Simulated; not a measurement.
Records of electronic-structure calculations.

**1T-CdClI monolayer in a perpendicular field**

The cell holds 3 atoms: 1 I, 1 Cd and 1 Cl. Cell: a = 4.073 Å, b = 4.073 Å, c = 21.157 Å, α = 90.0°, β = 90.0°, γ = 120.0°. Vacuum lies along c.

```
method                                     : plane-wave DFT, PBE-D4, built-in PAW (and 9 further levels or steps)
program                                    : unnamed code
settings of one run                        : cutoff 420 eV, 12×12×1 k-mesh, smearing width 0.05 eV, 1 layers, stack 1T-CdClI monolayer, PAW set soft 2
cost                                       : 16 runs, 3.5 min in all on 4 threads of AMD EPYC 7B13 (Zen 3), shared host (the runs of this entry)
notes                                      : The program’s warnings: xc potential rough in thin density. Across the functionals the thickness runs from 4.58 to 4.72 Å; those runs use a coarser k-mesh, so they are to be compared with each other. Semilocal functionals give gaps that are too small, and excitons are not included. Spin-orbit coupling is left out, which matters for the bands of elements this heavy.
gap without field                          : 2.42 eV
ionisation energy, upper face              : 6.50 eV
electron affinity, upper face              : 4.07 eV
step between the vacuum levels             : 0.471 eV
equivalent conductor thickness, atoms held : 4.70 Å
equivalent conductor thickness, LDA        : 4.72 Å
equivalent conductor thickness, PBE        : 4.70 Å
equivalent conductor thickness, r2SCAN     : 4.60 Å
equivalent conductor thickness, HSE06      : 4.58 Å
```

The induced dipole equals that of a perfect conductor 4.70 Å thick, while the outer atoms lie 3.16 Å apart; an out-of-plane ε follows only once a thickness t is chosen, by 1 − 1/ε = 4.70 Å / t. The two faces differ: the vacuum level above lies 0.47 eV higher than the one below.

[Logs are printed without paths, hosts, clocks, repeated set-up lines and the standing remarks that a program may print on its own settings, such as how far it seeks lower states.]

[Hosts, paths, dates, database ids (printed as entryN), source tags and the programs' standing remarks are cut or masked in the printed files.]

[Maps of the electrostatic potential energy from the program leave out the sawtooth potential of an applied field or a dipole correction, so their vacuum need not be flat; planar profiles and work functions include it.]
